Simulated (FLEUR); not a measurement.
**free-standing triangular Fe monolayer, spacing 2.52 A: parallel and opposed starts**

Wanted: the moments of free-standing triangular Fe monolayer, spacing 2.52 A and the energy of each order that was tried.

Calculated with FLEUR MaX-R8.1; LDA (VWN); all-electron FLAPW film, Dirac cores, scalar-relativistic bands.

## (1) Starting point

The cell holds 1 atom: 1 Fe. Its edges and angles: a = 2.520 Å, b = 2.520 Å, c = 14.000 Å, α = 90.0°, β = 90.0°, γ = 120.0°. Model lattice. Vacuum lies along c.

Structure file:

```xyz
1
Lattice="2.5200 0.0000 0.0000 -1.2600 2.1824 0.0000 0.0000 0.0000 14.0000" Properties=species:S:1:pos:R:3
Fe    0.0000    0.0000    7.0000
```

## (2) Run 1 (ferro +)

The parallel start comes first: it shows whether parallel moments hold.

inpgen writes inp.xml from crystal.txt; cutoffs, mixing, functional, smearing and local orbitals are then set in the file. The k list default-1 (kpts.xml, not shown) is a Γ-centred 12×12×1 mesh; where the ranks do not divide the number of points, some are split in two of half the weight.

Input file inp.xml:

```
<?xml version="1.0" encoding="UTF-8" standalone="no"?>
<fleurInput fleurInputVersion="0.39">
   <comment>
      Fe
   </comment>
   <calculationSetup>
      <cutoffs Kmax="3.63" Gmax="10.9" GmaxXC="10.9" numbands="0"/>
      <scfLoop itmax="120" minDistance="0.00002" maxIterBroyd="15" imix="Anderson" alpha="0.03" precondParam="0.0" spinf="2.0" sdNocoIR="T"/>
      <coreElectrons ctail="T" frcor="F" kcrel="0" coretail_lmax="0"/>
      <xcFunctional name="vwn" relativisticCorrections="F"/>
      <magnetism jspins="2"/>
      <soc l_soc="F" theta="0.0" phi="0.0" spav="F"/>
      <expertModes spex="0" secvar="F"/>
      <geometryOptimization l_f="F" forcealpha="1.0" forcemix="BFGS" epsdisp="0.00001" epsforce="0.00001"/>
      <ldaU l_linMix="F" mixParam="0.05" spinf="1.0"/>
   </calculationSetup>
   <cell>
      <bzIntegration valenceElectrons="16.0" mode="hist" fermiSmearingEnergy="0.00183747">
         <kPointListSelection listName="default-1"/>
         <xi:include xmlns:xi="http://www.w3.org/2001/XInclude" href="kpts.xml"> </xi:include>
      </bzIntegration>
      <xi:include xmlns:xi="http://www.w3.org/2001/XInclude" href="sym.xml"> </xi:include>
      <filmLattice scale="1.0" dVac="5.32" dTilda="7.82">
         <bravaisMatrixFilm>
            <row-1>    4.7621098148679719     0.0000000044408564</row-1>
            <row-2>   -2.3810549112701298     4.1241080730520672</row-2>
         </bravaisMatrixFilm>
         <vacuumEnergyParameters vacuum="1" spinUp="-.25" spinDown="-.25"/>
      </filmLattice>
   </cell>
   <atomSpecies>
      <species name="Iron (Fe) 2.800" element="Fe" atomicNumber="26">
         <mtSphere radius="2.26" gridPoints="747" logIncrement="0.016"/>
         <atomicCutoffs lmax="8" lnonsphr="6"/>
         <electronConfig flipSpins="F">
            <coreConfig>(1s1/2) (2s1/2) (2p1/2) (2p3/2)</coreConfig>
            <valenceConfig>(3s1/2) (3p1/2) (3p3/2) (4s1/2) (3d3/2) (3d5/2)</valenceConfig>
            <stateOccupation state="(3d3/2)" spinUp="1.4" spinDown="1.0"/>
            <stateOccupation state="(3d5/2)" spinUp="3.0" spinDown="0.6"/>
         </electronConfig>
         <energyParameters s="4" p="4" d="3" f="4"/>
         <lo type="SCLO" l="0" n="3" eDeriv="0"/>
         <lo type="SCLO" l="1" n="3" eDeriv="0"/>
      </species>
   </atomSpecies>
   <atomGroups>
      <atomGroup species="Iron (Fe) 2.800">
         <filmPos label="                   1">.0000000000 .0000000000 .0000000000</filmPos>
         <force calculate="T" relaxXYZ="TTT"/>
      </atomGroup>
   </atomGroups>
   <output dos="F" band="F" slice="F">
      <bandDOS minEnergy="-.5*Htr" maxEnergy="0.5*Htr" sigma="0.015" storeEVData="T"/>
      <plotting iplot="0" polar="F">
         <plot TwoD="T" vec1="  1.0  0.0  0.0" vec2="  0.0  1.0  0.0" vec3="  0.0  0.0  1.0" zero="  0.0  0.0 -0.5" file="plot"/>
      </plotting>
      <moessbauerParams electricFieldGradient="F" isomerShift="F" coreHyperfine="F" valenceHyperfine="F"/>
   </output>
</fleurInput>
```

Input file crystal.txt:

```
Fe
&input film=T cartesian=F /
2.51999998988  0.00000000235  0.00000000000
-1.25999999697  2.18238400759  0.00000000000
0.00000000000  0.00000000000  1.00000000000
1.8897261246
1.0 1.0 1.0

1
26 0.00000000000  0.00000000000  0.00000000000 : 2.800

&kpt div1=12 div2=12 div3=1 gamma=T /
```

The run is started by

```console
OMP_NUM_THREADS=1 inpgen -f crystal.txt > inpgen.log  # inp.xml is then edited as shown
OMP_NUM_THREADS=1 mpirun -n 2 fleur_MPI > fleur.log
```

What it wrote:

```text
Welcome to FLEUR        (www.flapw.de)
      MaX-Release 8.1          (www.max-centre.eu)

 ========== k-point set info ==========
 Selected k-point list: default-1
 k-point list type: mesh
 0 x 0 x 0
 Number of k points: 20

 ------------Calculation Setup---------------------------
 Number of MPI-tasks      :            2
 Number of PE/node        :            2
 Number of OMP-threads    :            1
 k-points in parallel     :            2
 pe's per k-point         :            1
 No of k-point loops      :           10
 Eigenvalue solver        :       lapack
 Number of basis functions:          141
 Approximate size of matrices (H+S) per k-point:         0.000 GB
 --------------------------------------------------------
 Iteration:     1   Distance:      13.33239487 me/bohr^3
 Iteration:     2   Distance:      12.08059474 me/bohr^3
 Iteration:     3   Distance:       8.19524638 me/bohr^3
 Iteration:     4   Distance:      10.67668550 me/bohr^3
 Iteration:     5   Distance:       2.47842521 me/bohr^3
 Iteration:     6   Distance:       2.48372999 me/bohr^3
 Iteration:     7   Distance:       2.00243828 me/bohr^3
 Iteration:     8   Distance:       0.97889000 me/bohr^3
 Iteration:     9   Distance:       1.04599525 me/bohr^3
 Iteration:    10   Distance:       0.13764450 me/bohr^3
 Iteration:    11   Distance:       0.13378369 me/bohr^3
 Iteration:    12   Distance:       0.01712962 me/bohr^3
 Iteration:    13   Distance:       0.01590379 me/bohr^3
 Iteration:    14   Distance:       0.00869384 me/bohr^3
 Iteration:    15   Distance:       0.00732610 me/bohr^3
 Iteration:    16   Distance:       0.00686653 me/bohr^3
 Iteration:    17   Distance:       0.00387122 me/bohr^3
 Iteration:    18   Distance:       0.00107236 me/bohr^3
 Iteration:    19   Distance:       0.00044387 me/bohr^3
 Iteration:    20   Distance:       0.00057064 me/bohr^3
 Iteration:    21   Distance:       0.00014250 me/bohr^3
 Iteration:    22   Distance:       0.00003484 me/bohr^3
 Iteration:    23   Distance:       0.00001176 me/bohr^3

 ********************************************************************
 Run finished successfully
 Stop message:
   all done
 ********************************************************************

--- out.xml (last complete iteration) ---
<iteration numberForCurrentRun="   23" overallNumber="   23">
         <energyParameters units="Htr">
            <atomicEP atomType="1" spin="1" branch="4s" branchLowest="-3.39" branchHighest="1.42" value="-0.3154065010"/>
            <atomicEP atomType="1" spin="1" branch="4p" branchLowest="-2.14" branchHighest="2.00" value="-0.1799874744"/>
            <atomicEP atomType="1" spin="1" branch="3d" branchLowest="-9.99" branchHighest="-0.13" value="-0.2648106649"/>
            <atomicEP atomType="1" spin="1" branch="4f" branchLowest="-9.99" branchHighest="3.05" value="0.1348625263"/>
            <loAtomicEP atomType="1" spin="1" branch="3s" branchLowest="-29.98" branchHighest="-3.39" value="-3.3959261304"/>
            <loAtomicEP atomType="1" spin="1" branch="3p" branchLowest="-25.57" branchHighest="-2.14" value="-2.1630368936"/>
            <vacuumEP vacuum="1" spin="1" vzIR="-0.2874756683" vzInf="-0.0000234857" value="-0.2500234857"/>
            <atomicEP atomType="1" spin="2" branch="4s" branchLowest="-3.28" branchHighest="1.50" value="-0.2894989229"/>
            <atomicEP atomType="1" spin="2" branch="4p" branchLowest="-2.03" branchHighest="2.07" value="-0.1574155458"/>
            <atomicEP atomType="1" spin="2" branch="3d" branchLowest="-9.99" branchHighest="-0.02" value="-0.1812547275"/>
            <atomicEP atomType="1" spin="2" branch="4f" branchLowest="-9.99" branchHighest="3.12" value="0.1547465419"/>
            <loAtomicEP atomType="1" spin="2" branch="3s" branchLowest="-29.93" branchHighest="-3.28" value="-3.2863340671"/>
            <loAtomicEP atomType="1" spin="2" branch="3p" branchLowest="-25.53" branchHighest="-2.03" value="-2.0566200089"/>
            <vacuumEP vacuum="1" spin="2" vzIR="-0.2795185759" vzInf="-0.0000234857" value="-0.2500234857"/>
         </energyParameters>
         <bandgap value="0.1023346570" units="eV"/>
         <sumValenceSingleParticleEnergies value="-21.3586194194" units="Htr"/>
         <FermiEnergy value="-0.1828683947" units="Htr"/>
         <valenceDensity>
            <mtCharges spin="1">
               <mtCharge atomType="1" total="8.6866122" s="1.1991833" p="3.0999969" d="4.3780162" f="0.0071243"/>
            </mtCharges>
            <mtCharges spin="2">
               <mtCharge atomType="1" total="5.9239411" s="1.1794398" p="3.0887181" d="1.6498431" f="0.0046090"/>
            </mtCharges>
            <spinDependentCharge spin="1" total="9.4199771" interstitial="0.6216996" mtSpheres="8.6866122" vacuum1="0.0558327"/>
            <spinDependentCharge spin="2" total="6.5800232" interstitial="0.5510738" mtSpheres="5.9239411" vacuum1="0.0525041"/>
            <totalCharge value="16.0000002201"/>
         </valenceDensity>
         <coreStates atomType="     1" atomicNumber=" 26" spin="1" kinEnergy="    572.9011858202" eigValSum="   -363.1816192161" lostElectrons=" 0.000000">
            <state n="1" l="0" j="0.5" energy="-256.4884219929" weight="1.0000000000"/>
            <state n="2" l="0" j="0.5" energy="-29.9807588795" weight="1.0000000000"/>
            <state n="2" l="1" j="0.5" energy="-25.8755325801" weight="1.0000000000"/>
            <state n="2" l="1" j="1.5" energy="-25.4184528818" weight="2.0000000000"/>
         </coreStates>
         <coreStates atomType="     1" atomicNumber=" 26" spin="2" kinEnergy="    573.3889688821" eigValSum="   -363.0042184808" lostElectrons=" 0.000000">
            <state n="1" l="0" j="0.5" energy="-256.4878903193" weight="1.0000000000"/>
            <state n="2" l="0" j="0.5" energy="-29.9274723900" weight="1.0000000000"/>
            <state n="2" l="1" j="0.5" energy="-25.8350479597" weight="1.0000000000"/>
            <state n="2" l="1" j="1.5" energy="-25.3769039059" weight="2.0000000000"/>
         </coreStates>
         <allElectronCharges>
            <spinDependentCharge spin="1" total="14.4199771" interstitial="0.6216996" mtSpheres="13.6866122" vacuum1="0.0558327"/>
            <spinDependentCharge spin="2" total="11.5800232" interstitial="0.5510738" mtSpheres="10.9239411" vacuum1="0.0525041"/>
            <totalCharge value="26.0000002204"/>
         </allElectronCharges>
         <magneticMomentsInMTSpheres units="muBohr">
            <globalMagMoment atomType="1" vec="0.00000   0.00000   2.76267"/>
            <localMagMoment atomType="1" vec="0.00000   0.00000   2.76267"/>
         </magneticMomentsInMTSpheres>
         <moessbauerParams unitsHFF="kG" unitsIS="e/bohr^3" unitsEFG="Htr/bohr^2">
         </moessbauerParams>
         <totalEnergy value="    -1270.5158786800" units="Htr">
            <sumOfEigenvalues value="     -747.5444571163">
               <coreElectrons value="-726.1858376968"/>
               <valenceElectrons value="-21.3586194194"/>
            </sumOfEigenvalues>
            <densityCoulombPotentialIntegral value="-1963.7600385269"/>
            <densityEffectivePotentialIntegral value="-2034.7252195896"/>
            <chargeDenXCDenIntegral value="-53.6116514210"/>
            <FockExchangeEnergyValence value="0.0000000000"/>
            <FockExchangeEnergyCore value="0.0000000000"/>
            <atomTypeDependentContributions atomType="1">
               <electronNucleiInteractionDifferentMTs value="1516.8417019564"/>
               <MadelungTerm value="-5.3632685125"/>
            </atomTypeDependentContributions>
            <tkbTimesEntropy value="0.0003908875"/>
            <freeEnergy value="-1270.5162695676"/>
            <extrapolationTo0K value="-1270.5160741238"/>
         </totalEnergy>
         <densityConvergence units="me/bohr^3">
            <chargeDensity spin="1" distance="0.0000052427"/>
            <chargeDensity spin="2" distance="0.0000082664"/>
            <overallChargeDensity distance="0.0000072968"/>
            <spinDensity distance="0.0000117642"/>
         </densityConvergence>
      </iteration>
```

Elapsed: 11 s, on 2 MPI ranks of Intel Xeon at 2.70GHz, shared host; peak memory 0.12 GiB; 22 s of CPU time.

This step gave:

| Item | Value |
| --- | --- |
| free energy | -34572.5089 eV |
| program's band gap on this mesh (in a metal only a level spacing) | 0.1023 eV |
| magnetization | 2.84 μB |
| final state | ferromagnetic |
| largest moment | 2.763 μB |

After 23 cycles the largest moment stands at 2.76 μB.

## (3) Run 2 (antiferro q=(0,1/2,0) +-)

Another pattern of signs weighs the neighbour shells otherwise.

This order needs a doubled cell of 2 atoms. The mesh is halved along the doubled vector, so that both cells sample the same points. The k list default-1 (kpts.xml, not shown) is a Γ-centred 12×6×1 mesh.

inp.xml: that of step 2 with these lines changed.

```diff
@@ -17,3 +17,3 @@
    <cell>
-      <bzIntegration valenceElectrons="16.0" mode="hist" fermiSmearingEnergy="0.00183747">
+      <bzIntegration valenceElectrons="32.0" mode="hist" fermiSmearingEnergy="0.00183747">
          <kPointListSelection listName="default-1"/>
@@ -24,4 +24,4 @@
          <bravaisMatrixFilm>
-            <row-1>    4.7621098148679719     0.0000000044408564</row-1>
-            <row-2>   -2.3810549112701298     4.1241080730520672</row-2>
+            <row-1>    4.7621098339919996     0.0000000000000000</row-1>
+            <row-2>   -4.7621098339919996     8.2482161174180924</row-2>
          </bravaisMatrixFilm>
@@ -44,2 +44,15 @@
       </species>
+      <species name="Iron (Fe) -2.800" element="Fe" atomicNumber="26">
+         <mtSphere radius="2.26" gridPoints="747" logIncrement="0.016"/>
+         <atomicCutoffs lmax="8" lnonsphr="6"/>
+         <electronConfig flipSpins="F">
+            <coreConfig>(1s1/2) (2s1/2) (2p1/2) (2p3/2)</coreConfig>
+            <valenceConfig>(3s1/2) (3p1/2) (3p3/2) (4s1/2) (3d3/2) (3d5/2)</valenceConfig>
+            <stateOccupation state="(3d3/2)" spinUp="1.0" spinDown="1.4"/>
+            <stateOccupation state="(3d5/2)" spinUp="0.6" spinDown="3.0"/>
+         </electronConfig>
+         <energyParameters s="4" p="4" d="3" f="4"/>
+         <lo type="SCLO" l="0" n="3" eDeriv="0"/>
+         <lo type="SCLO" l="1" n="3" eDeriv="0"/>
+      </species>
    </atomSpecies>
@@ -48,2 +61,6 @@
          <filmPos label="                   1">.0000000000 .0000000000 .0000000000</filmPos>
+         <force calculate="T" relaxXYZ="TTT"/>
+      </atomGroup>
+      <atomGroup species="Iron (Fe) -2.800">
+         <filmPos label="                   2">.0000000000 1.000/2.000 .0000000000</filmPos>
          <force calculate="T" relaxXYZ="TTT"/>
```

Input file crystal.txt:

```
Fe
&input film=T cartesian=F /
2.52000000000  0.00000000000  0.00000000000
-2.52000000000  4.36476800000  0.00000000000
0.00000000000  0.00000000000  1.00000000000
1.8897261246
1.0 1.0 1.0

2
26 0.00000000000  0.00000000000  0.00000000000 : 2.800
26 0.00000000000  0.50000000000  0.00000000000 : -2.800

&kpt div1=12 div2=6 div3=1 gamma=T /
```

What it wrote:

```text
[banner, memory and clock lines left out]
Welcome to FLEUR        (www.flapw.de)
      MaX-Release 8.1          (www.max-centre.eu)

 ========== k-point set info ==========
 Selected k-point list: default-1
 k-point list type: mesh
 12 x 6 x 1
 Number of k points: 38

 ------------Calculation Setup---------------------------
 Number of PE/node        :            2
 Number of OMP-threads    :            1
 k-points in parallel     :            2
 pe's per k-point         :            1
 No of k-point loops      :           19
 Eigenvalue solver        :       lapack
 Number of basis functions:          269
 Approximate size of matrices (H+S) per k-point:         0.001 GB
 Iteration:     1   Distance:      14.36600709 me/bohr^3
 Iteration:     2   Distance:      13.70735305 me/bohr^3
 Iteration:     3   Distance:      10.09464920 me/bohr^3
 Iteration:     4   Distance:       9.30805817 me/bohr^3
 Iteration:     5   Distance:       5.64561340 me/bohr^3
 Iteration:     6   Distance:       4.84937250 me/bohr^3
 Iteration:     7   Distance:       2.79458136 me/bohr^3
 Iteration:     8   Distance:       2.01659112 me/bohr^3
 Iteration:     9   Distance:       3.84304281 me/bohr^3
 Iteration:    10   Distance:       0.43822563 me/bohr^3
 Iteration:    11   Distance:       0.60599062 me/bohr^3
 Iteration:    12   Distance:       0.34471419 me/bohr^3
 Iteration:    13   Distance:       0.12349315 me/bohr^3
 Iteration:    14   Distance:       0.06779646 me/bohr^3
 Iteration:    15   Distance:       0.03175675 me/bohr^3
 Iteration:    16   Distance:       0.02965128 me/bohr^3
 Iteration:    17   Distance:       0.01109513 me/bohr^3
 Iteration:    18   Distance:       0.01082586 me/bohr^3
 Iteration:    19   Distance:       0.00892480 me/bohr^3
 Iteration:    20   Distance:       0.00344471 me/bohr^3
 Iteration:    21   Distance:       0.00234100 me/bohr^3
 Iteration:    22   Distance:       0.00251546 me/bohr^3
 Iteration:    23   Distance:       0.00050542 me/bohr^3
 Iteration:    24   Distance:       0.00052152 me/bohr^3
 Iteration:    25   Distance:       0.00043171 me/bohr^3
 Iteration:    26   Distance:       0.00038540 me/bohr^3
 Iteration:    27   Distance:       0.00004100 me/bohr^3
 Iteration:    28   Distance:       0.00000741 me/bohr^3

 ********************************************************************
 Run finished successfully
 Stop message:
   all done
 ********************************************************************

--- out.xml (last complete iteration) ---
<iteration numberForCurrentRun="   28" overallNumber="   28">
         [... left out ...]
         <bandgap value="0.0000000001" units="eV"/>
         <sumValenceSingleParticleEnergies value="-43.0103306313" units="Htr"/>
         <FermiEnergy value="-0.1810308378" units="Htr"/>
         <valenceDensity>
            <mtCharges spin="1">
               <mtCharge atomType="1" total="8.6008881" s="1.2161698" p="3.1240440" d="4.2533666" f="0.0057260"/>
               <mtCharge atomType="2" total="5.9888348" s="1.1720652" p="3.0918830" d="1.7166373" f="0.0061879"/>
            </mtCharges>
            <mtCharges spin="2">
               <mtCharge atomType="1" total="5.9888348" s="1.1720652" p="3.0918830" d="1.7166373" f="0.0061879"/>
               <mtCharge atomType="2" total="8.6008881" s="1.2161698" p="3.1240440" d="4.2533666" f="0.0057260"/>
            </mtCharges>
            <spinDependentCharge spin="1" total="16.0000002" interstitial="1.1910134" mtSpheres="14.5897230" vacuum1="0.1096319"/>
            <spinDependentCharge spin="2" total="16.0000002" interstitial="1.1910134" mtSpheres="14.5897230" vacuum1="0.1096319"/>
            <totalCharge value="32.0000004370"/>
         </valenceDensity>
         [... left out ...]
         <magneticMomentsInMTSpheres units="muBohr">
            <globalMagMoment atomType="1" vec="0.00000   0.00000   2.61205"/>
            <localMagMoment atomType="1" vec="0.00000   0.00000   2.61205"/>
            <globalMagMoment atomType="2" vec="0.00000   0.00000  -2.61205"/>
            <localMagMoment atomType="2" vec="0.00000   0.00000  -2.61205"/>
         </magneticMomentsInMTSpheres>
         [... left out ...]
         <totalEnergy value="    -2541.0167221307" units="Htr">
            <sumOfEigenvalues value="    -1495.6655907479">
               <coreElectrons value="-1452.6552601167"/>
               <valenceElectrons value="-43.0103306313"/>
            </sumOfEigenvalues>
            <densityCoulombPotentialIntegral value="-3928.1366139144"/>
            <densityEffectivePotentialIntegral value="-4070.0073683731"/>
            <chargeDenXCDenIntegral value="-107.1785818302"/>
            <FockExchangeEnergyValence value="0.0000000000"/>
            <FockExchangeEnergyCore value="0.0000000000"/>
         [... left out ...]
            <tkbTimesEntropy value="0.0018475420"/>
            <freeEnergy value="-2541.0185696727"/>
            <extrapolationTo0K value="-2541.0176459017"/>
         </totalEnergy>
         <densityConvergence units="me/bohr^3">
            <chargeDensity spin="1" distance="0.0000052016"/>
            <chargeDensity spin="2" distance="0.0000052022"/>
            <overallChargeDensity distance="0.0000073039"/>
            <spinDensity distance="0.0000074088"/>
         </densityConvergence>
      </iteration>
```

Elapsed: 51 s, on 2 MPI ranks; peak memory 0.23 GiB.

Read from the output:

```
free energy                                                       : -69144.6378 eV
program's band gap on this mesh (in a metal only a level spacing) : 1.00e-10 eV
magnetization                                                     : 0 μB
final state                                                       : antiferromagnetic
largest moment                                                    : 2.612 μB
```

It lies 190 meV a seeded atom over the first start, and its largest moment is 2.61 μB against 2.76 μB.

[end of part 1 of 2]

[Logs and program files are shortened in this print: banners, set-up blocks, solver, clock and traceback lines can be left out without a mark of their own.]

[Logs are printed without paths, hosts, clocks, repeated set-up lines and the standing remarks that a program may print on its own settings, such as how far it seeks lower states.]

[Hosts, paths, dates, database ids (printed as entryN), source tags and the programs' standing remarks are cut or masked in the printed files.]

[Where a cell is said to come from a database of computed structures, the database is the Materials Project.]
